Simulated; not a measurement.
**Magnetic starts on NiSb in the zinc-blende structure**

Several magnetic starts are tried on NiSb in the zinc-blende structure.

Method: PBE with U = 5.4 eV on Ni d, ortho-atomic projectors; plane waves, U on orthogonalised atomic orbitals unless named otherwise, collinear spin, no spin–orbit coupling.

## (1) The structure

Symmetry: F-43m, No. 216, cubic system. Conventional cell: a = 5.666 Å, b = 5.666 Å, c = 5.666 Å, α = 90.00°, β = 90.00°, γ = 90.00°. Ni has 4 Sb at 2.45 Å nearest. Nearest to Sb lie 4 Ni at 2.45 Å. zincblende prototype, lattice guessed from radii. Farther neighbours are not listed.

This cell was built for the study (zincblende prototype, lattice guessed from radii), not taken from an experiment; the compound need not form in this structure.

The cell was relaxed beforehand under PBE with U = 6 eV on Ni d, ortho-atomic projectors, from parallel moments.

## (2) A first run with parallel moments

One run in the crystal's own cell, under PBE with U = 5.4 eV on Ni d, ortho-atomic projectors, shows which elements keep a moment. Transition or f elements with 0.3 μB or more enter the spin model; moments induced on other atoms do not.

input.yaml reads:

```yaml
crystal:
  lattice:
    - [0.0, 2.832855365, 2.832855365]
    - [2.832855365, 0.0, 2.832855365]
    - [2.832855365, 2.832855365, 0.0]
  atoms:
    - { symbol: Ni, position: [0.0, 0.0, 0.0], spin: 1.0 }
    - { symbol: Sb, position: [0.25, 0.25, 0.25] }
magnetization:
  spin_polarized: true
kpoints:
  mp_grid: { grid: [12, 12, 12] }
hamiltonian:
  xc: pbe
  hubbard:
    sites: [{ species: Ni, l: d, u_eff: 5.4 }]
    projectors: ortho-atomic
scf:
  occupations: { method: fermi_dirac, width: 0.1 }
output:
  eigenvalues: true
```

Launch:

```bash
$ dft run input.yaml --threads 4 --pin off --max-ram 8192MiB --backend cpu --events-out ev --progress --plain --runs-dir out
```

Numbers of over 12 decimals in the logs are rounded to 6 here.

Log:

```text
Engine: dft, aarch64-unknown-linux-gnu
Pseudopotentials: kind: paw
Pseudopotential: Ni, paw, valence charge 18, recommended cutoff 420 eV (normal), Ni.paw
Pseudopotential: Sb, paw, valence charge 15, recommended cutoff 420 eV (normal), Sb.paw
Functional definition: PBE
  parameter kappa = 0.804
  parameter beta = 0.066725
  exchange = pbe_x(kappa = kappa, mu = beta*pi^2/3)
  correlation = pbe_c(beta = beta)
Crystal: 2 atoms, lattice volume = 45.468 Å³
Basis set: ecut = 420 eV, 893 PW (Γ)
Bands: 21, of which v1, the nominal top of the filled ones, is band 17 counted from 1 (16 counted from 0)
Symmetry: 24 space group operations
Space group: F-43m (ITA 216), of the structure as read, at distance tolerance 3.6e-5 Å
Magnetic group: BNS 216.74 (UNI 1576), of the structure as read, at distance tolerance 3.6e-5 Å
k-points: 72 of 1728 (time reversal used)
Non-local potential: Ni, projectors of the file, l = 0: 3, l = 1: 2, l = 2: 3, l = 3: 1
Non-local potential: Sb, projectors of the file, l = 0: 2, l = 1: 2, l = 2: 2, l = 3: 2
PAW form: soft (Blöchl's): semilocal exchange-correlation on the pseudo side does not see the compensation charge
PAW one-centre angular grid: Ni, 590 points (default); XC on 64 Gauss nodes
PAW one-centre angular grid: Sb, 590 points (default); XC on 64 Gauss nodes
Initial density: superposition of atomic densities (chi_scale 0.1, normalization cell)
Starting moments: Σ|m| = 1 μB on 1 of 2 sites
Initial wavefunctions: pseudopotential atomic-orbital guess
Functional: x = pbe(κ = 0.804, μ = 0.219515), c = pbe(β = 0.066725)
SCF iter   1: F=—  HF=-12323.506002 eV  |F-HF|=—  |Δ(HF+E_count)|=         —  Δρ=1.55e-1 (↑4.58e-2 ↓1.55e-1)  dr2=1.57e1  dr2_m=1.31e0  M=0.135 μB ∫|m|=0.164 μB  β_m=0.30  ethr=3.10e-3  ⟨swp⟩=5.4  Hψ=13131  notcnv=0
preconditioner: auto → Kerker (q_TF=auto, 2.586 Å⁻¹)  [metal: Δε(μ)=0.018 eV  Ē_g=19.172 eV  σ=0.100 eV  W_gap=0.04  n_scr=14 (ndim 8)  ℏωp=27.5 eV  f_vac=0.005  D(μ)=1.19/eV (n_scr^D=8)]
spin=Collinear: Kerker preconditioning applied to the charge; magnetization (m = ρ↑ − ρ↓) channel mixes plain (no charge-response kernel on spin).
SCF iter   2: F=—  HF=-12321.891234 eV  |F-HF|=—  |Δ(HF+E_count)|=    1.61e0  Δρ=3.57e-2 (↑3.57e-2 ↓3.23e-2)  dr2=8.99e-1  dr2_m=3.31e-1  M=0.274 μB ∫|m|=0.318 μB  β_m=0.30  ethr=3.10e-3  ⟨swp⟩=3.4  Hψ=7874  notcnv=0  defer=14
SCF iter   3: F=—  HF=-12321.750094 eV  |F-HF|=—  |Δ(HF+E_count)|=   1.41e-1  Δρ=4.04e-2 (↑1.82e-2 ↓4.04e-2)  dr2=1.12e0  dr2_m=2.72e-1  M=0.196 μB ∫|m|=0.241 μB  β_m=0.30  ethr=2.73e-3  ⟨swp⟩=2.7  Hψ=5757  notcnv=0  defer=14
[...]
SCF iter  15: F=—  HF=-12321.590138 eV  |F-HF|=—  |Δ(HF+E_count)|=   2.91e-6  Δρ=1.22e-5 (↑1.22e-5 ↓1.09e-5)  dr2=5.82e-8  dr2_m=4.45e-8  M=0.000 μB ∫|m|=0.000 μB  β_m=0.93  ethr=3.03e-10  ⟨swp⟩=3.0  Hψ=11606  notcnv=0
iter 16 did not close the SCF: its close was put off for a magnetic moment that had not settled (scf_convergence_deferred on its scf_iter line)
SCF iter  16: F=-12321.590139 eV  HF=-12321.590139 eV  |F-HF|=7.35e-9  |Δ(HF+E_count)|=   2.13e-7  Δρ=3.10e-6 (↑3.10e-6 ↓2.43e-6)  dr2=6.99e-9  dr2_m=2.23e-9  M=0.000 μB ∫|m|=0.000 μB  β_m=0.96  ethr=1.76e-10  ⟨swp⟩=3.5  Hψ=8184  notcnv=0
SCF iter  17: F=-12321.590139 eV  HF=-12321.590139 eV  |F-HF|=7.02e-10  |Δ(HF+E_count)|=   1.00e-8  Δρ=8.76e-7 (↑8.62e-7 ↓8.76e-7)  dr2=2.24e-9  dr2_m=8.59e-13  M=0.000 μB ∫|m|=0.000 μB  ethr=2.12e-11  ⟨swp⟩=1.0  Hψ=7698  notcnv=0
SCF 1 converged in 17 iterations: F = -12321.590139 eV  dr2 = 2.24e-9
[...]
WARN: the starting moments were not kept: the SCF closed with an absolute magnetisation of 1.1e-6 μB, where they sum to 1 μB in size (1 site). That is at most 0.1 of that sum. Measured as dr2_m measures the in/out step, that magnetisation stands 1.5e-13 eV from none, at or under the dr2_threshold of 1.0e-7 eV: it is no larger than a step whose dr2_m would equal this threshold. The system may hold no moment; this SCF  [...]
SCF converged after 17 iterations
Magnetization: 0.0000 μB (16.5000 up, 16.5000 down)
Absolute magnetization: 0.0000 μB (∫|ρ↑−ρ↓|, with the PAW one-centre terms)
Spin contamination: 0.0000 ħ² per cell (⟨S²⟩ above its minimum at these occupations)
Per-site moments (μB) at R_I (Å): [(1.5300365881831783e-7, 1.011996), (-1.587268748343955e-7, 1.011996)]
Free energy (F): -12321.590139 eV
Harris-Foulkes:  -12321.590139 eV  (|F-HF|=7.02e-10)
Internal energy: -12321.543862 eV  (E = F + TS)
E sigma→0 (E₀):  -12321.567000 eV
Entropy (-TS):   -0.046277 eV (-23.138 meV/atom)
Fermi energy:    9.757427 eV
--- Per-component energies (eV) ---
  E_band       = -588.994696
  E_kinetic    = 495.166631
  E_local      = -6454.959297  (includes V_loc(G=0)·N_el)
  E_nonlocal   = 1011.621358
  E_hartree    = 2813.279478
  E_xc         = -221.995954
  E_vxc        = -203.950241  (∫ρ·V_xc dr)
  E_hubbard    = 2.041336  (on-site DFT+U / exact-exchange correction)
  E_vhub       = -20.668222  (the Hubbard potential's part of the band-sum identity)
  E_paw        = -6217.751343  (= ΣΔE_a)
  E_vpaw       = -1042.762392  (= ΣTr[D̂ρ^β])
  E_aug_tail   = 0.000518  (compensation charges beyond the density's cutoff)
  E_ewald      = -3748.946589
  E_smearing   = -0.046277  (= −TS)
  E_closure    = -0.000000  (closes the sum)
  Σ components = -12321.590139   (vs F -12321.590139, Δ=0.00e0)
--- Band table (eV; the first three rows and the last of 144) ---
  k-point 0 ↑: bands = [... 13 lower, 7.2083, 7.2083, 13.4782, 13.4782, 13.4782, 15.5214, 16.4936, 16.4936]
  k-point 1 ↑: bands = [... 13 lower, 7.2039, 7.2039, 12.5757, 13.2939, 13.2939, 15.7871, 16.7156, 16.7156]
  k-point 2 ↑: bands = [... 13 lower, 7.2002, 7.2002, 11.0956, 12.8826, 12.8826, 15.6395, 17.1569, 17.1569]
  k-point 71 ↓: bands = [... 13 lower, 7.4231, 7.5404, 8.1710, 8.1951, 9.1466, 17.0818, 17.9822, 18.3720]
Occupation matrices written to <dir>
```

It took 8 s on 4 threads of Arm Neoverse V1, shared host; peak memory 0.47 GiB.

No atom keeps a moment above 0.05 μB.

The run ends non-magnetic; no element reaches 0.3 μB.

## (3) Parallel start

The parallel start is run again with a narrower occupation width, which is kinder to small moments.

input.yaml, as its differences from that of step 2:

```diff
@@ -18,3 +18,3 @@
 scf:
-  occupations: { method: fermi_dirac, width: 0.1 }
+  occupations: { method: fermi_dirac, width: 0.08 }
 output:
```

Log:

```text
[...]
Crystal: 2 atoms, lattice volume = 45.468 Å³
Basis set: ecut = 420 eV, 893 PW (Γ)
Bands: 21, of which v1, the nominal top of the filled ones, is band 17 counted from 1 (16 counted from 0)
[... 1 set-up line left out ...]
[...]
k-points: 72 of 1728 (time reversal used)
[...]
Starting moments: Σ|m| = 1 μB on 1 of 2 sites
[...]
SCF iter   1: F=—  HF=-12323.498905 eV  |F-HF|=—  |Δ(HF+E_count)|=         —  Δρ=1.55e-1 (↑4.58e-2 ↓1.55e-1)  dr2=1.57e1  dr2_m=1.31e0  M=0.133 μB ∫|m|=0.163 μB  β_m=0.30  ethr=3.10e-3  ⟨swp⟩=5.5  Hψ=13214  notcnv=0
[...]
SCF iter  17: F=-12321.581877 eV  HF=-12321.581877 eV  |F-HF|=7.71e-10  |Δ(HF+E_count)|=   7.86e-9  Δρ=8.63e-7 (↑8.24e-7 ↓8.63e-7)  dr2=2.15e-9  dr2_m=1.76e-12  M=0.000 μB ∫|m|=0.000 μB  ethr=2.03e-11  ⟨swp⟩=1.0  Hψ=7664  notcnv=0
SCF 1 converged in 17 iterations: F = -12321.581877 eV  dr2 = 2.15e-9
[...]
SCF converged after 17 iterations
Magnetization: 0.0000 μB (16.5000 up, 16.5000 down)
Absolute magnetization: 0.0000 μB (∫|ρ↑−ρ↓|, with the PAW one-centre terms)
[...]
Per-site moments (μB) at R_I (Å): [(9.192083879957255e-7, 1.011996), (-1.5809198822929578e-7, 1.011996)]
Free energy (F): -12321.581877 eV
[...]
Internal energy: -12321.552846 eV  (E = F + TS)
E sigma→0 (E₀):  -12321.567361 eV
Entropy (-TS):   -0.029031 eV (-14.515 meV/atom)
Fermi energy:    9.756911 eV
[...]
--- Band table (eV; the first three rows and the last of 144) ---
  k-point 0 ↑: bands = [... 13 lower, 7.2092, 7.2092, 13.4784, 13.4784, 13.4784, 15.5211, 16.4937, 16.4937]
  k-point 1 ↑: bands = [... 13 lower, 7.2048, 7.2048, 12.5760, 13.2941, 13.2941, 15.7869, 16.7158, 16.7158]
  k-point 2 ↑: bands = [... 13 lower, 7.2012, 7.2012, 11.0961, 12.8828, 12.8828, 15.6394, 17.1570, 17.1570]
  k-point 71 ↓: bands = [... 13 lower, 7.4247, 7.5412, 8.1728, 8.1950, 9.1472, 17.0818, 17.9821, 18.3720]
Occupation matrices written to <dir>
```

The job ended after 7.6 s (4 threads; peak memory 0.47 GiB; 28 s of CPU time).

No atom keeps a moment above 0.05 μB.

The run ends non-magnetic.

## (4) Compensated q=(0,1/2,1/2) +− start

Some crystals lose a parallel moment but keep an opposed one, so this pattern is tried.

input.yaml, the sections that differ from step 3:

```yaml
crystal:
  lattice:
    - [0.0, 2.832855365, 2.832855365]
    - [5.66571073, 0.0, 5.66571073]
    - [5.66571073, 2.832855365, 2.832855365]
  atoms:
    - { symbol: Ni, position: [0.0, 0.0, 0.0], spin: 1.0 }
    - { symbol: Ni, position: [0.0, 0.5, 0.0], spin: -1.0 }
    - { symbol: Sb, position: [0.25, 0.0, 0.25] }
    - { symbol: Sb, position: [0.25, 0.5, 0.25] }
output:
  eigenvalues: true
  write_density: true
  write_potential: true
  elf: true
  volumetric_format: npy
# magnetization, kpoints, hamiltonian, scf: as in step 3
```

Log:

```text
[...]
Crystal: 4 atoms, lattice volume = 90.935 Å³
Basis set: ecut = 420 eV, 1787 PW (Γ)
Bands: 41, of which v1, the nominal top of the filled ones, is band 33 counted from 1 (32 counted from 0)
Symmetry: 8 space group operations
[...]
k-points: 196 of 1728 (time reversal used)
[...]
Starting moments: Σ|m| = 2 μB on 2 of 4 sites
[...]
k-point 0 ↑: bands = [... 29 lower, 7.4650, 7.8557, 9.3478, 9.3478, 13.4781, 13.4783, 13.4783, 14.1576, ... 4 higher]
  k-point 1 ↑: bands = [... 29 lower, 7.4143, 7.9767, 9.1877, 9.4910, 12.5758, 13.2939, 13.2940, 14.3046, ... 4 higher]
  k-point 2 ↑: bands = [... 29 lower, 7.3773, 8.0941, 9.0996, 9.8744, 11.0959, 12.8827, 12.8827, 14.5497, ... 4 higher]
  k-point 195 ↓: bands = [... 29 lower, 7.5419, 8.1717, 8.1717, 8.1948, 8.1948, 9.1473, 9.1473, 17.0818, ... 4 higher]
Occupation matrices written to <dir>
[key lines of the parts left out:]
SCF converged after 18 iterations
Magnetization: 0.0000 μB (33.0000 up, 33.0000 down)
Free energy (F): -24643.163391 eV
Fermi energy:    9.755445 eV
```

Elapsed: 1.9 min, on 4 threads; peak memory 1.6 GiB; 7.6 min of CPU time.

No atom keeps a moment above 0.05 μB.

The run ends non-magnetic.

## (5) Compensated q=(0,0,1/2) +− start

Some crystals lose a parallel moment but keep an opposed one, so this pattern is tried.

This run holds the same structure in another cell (b 8.013 → 4.006 Å, c 6.939 → 8.013 Å, α 30.0 → 60.0°, β 54.7 → 60.0°).

input.yaml, the sections that differ from step 4:

```yaml
crystal:
  lattice:
    - [0.0, 2.832855365, 2.832855365]
    - [2.832855365, 0.0, 2.832855365]
    - [5.66571073, 5.66571073, 0.0]
  atoms:
    - { symbol: Ni, position: [0.0, 0.0, 0.0], spin: 1.0 }
    - { symbol: Ni, position: [0.0, 0.0, 0.5], spin: -1.0 }
    - { symbol: Sb, position: [0.25, 0.25, 0.125] }
    - { symbol: Sb, position: [0.25, 0.25, 0.625] }
kpoints:
  mp_grid: { grid: [12, 12, 6] }
output:
  eigenvalues: true
# magnetization, hamiltonian, scf: as in step 4
```

Log:

```text
[...]
Crystal: 4 atoms, lattice volume = 90.935 Å³
Basis set: ecut = 420 eV, 1779 PW (Γ)
Bands: 41, of which v1, the nominal top of the filled ones, is band 33 counted from 1 (32 counted from 0)
Symmetry: 6 space group operations
[...]
k-points: 98 of 864 (time reversal used)
[...]
Starting moments: Σ|m| = 2 μB on 2 of 4 sites
[...]
k-point 1 ↑: bands = [... 29 lower, 7.3335, 7.9757, 11.7965, 11.7965, 12.5760, 13.2941, 13.2941, 15.1257, ... 4 higher]
  k-point 2 ↑: bands = [... 29 lower, 7.2735, 8.6284, 11.0961, 12.0534, 12.0534, 12.8828, 12.8828, 15.2345, ... 4 higher]
  k-point 97 ↓: bands = [... 29 lower, 7.3802, 8.0359, 8.0359, 8.7231, 8.7232, 10.2771, 10.2771, 15.4748, ... 4 higher]
Occupation matrices written to <dir>
[key lines of the parts left out:]
SCF converged after 18 iterations
Magnetization: 0.0000 μB (33.0000 up, 33.0000 down)
Free energy (F): -24643.163754 eV
Fermi energy:    9.756926 eV
```

It took 53 s on 4 threads; peak memory 0.98 GiB.

No atom keeps a moment above 0.05 μB.

The run ends non-magnetic.

## (6) What came out

* start “parallel +”: non-magnetic
* start “compensated q=(0,1/2,1/2) +−”: non-magnetic
* start “compensated q=(0,0,1/2) +−”: non-magnetic

What this shows: NiSb in the zinc-blende structure keeps no moment at this level from any start that finished. The cell was built from a prototype and relaxed; a distortion that needs a larger cell, or another structure that the compound may prefer, is not captured.

[Logs and program files are shortened in this print: banners, set-up blocks, solver, clock and traceback lines can be left out without a mark of their own.]

[Logs are printed without paths, hosts, clocks, repeated set-up lines and the standing remarks that a program may print on its own settings, such as how far it seeks lower states.]

[Hosts, paths, dates, database ids (printed as entryN), source tags and the programs' standing remarks are cut or masked in the printed files.]

[Where a cell is said to come from a database of computed structures, the database is the Materials Project.]
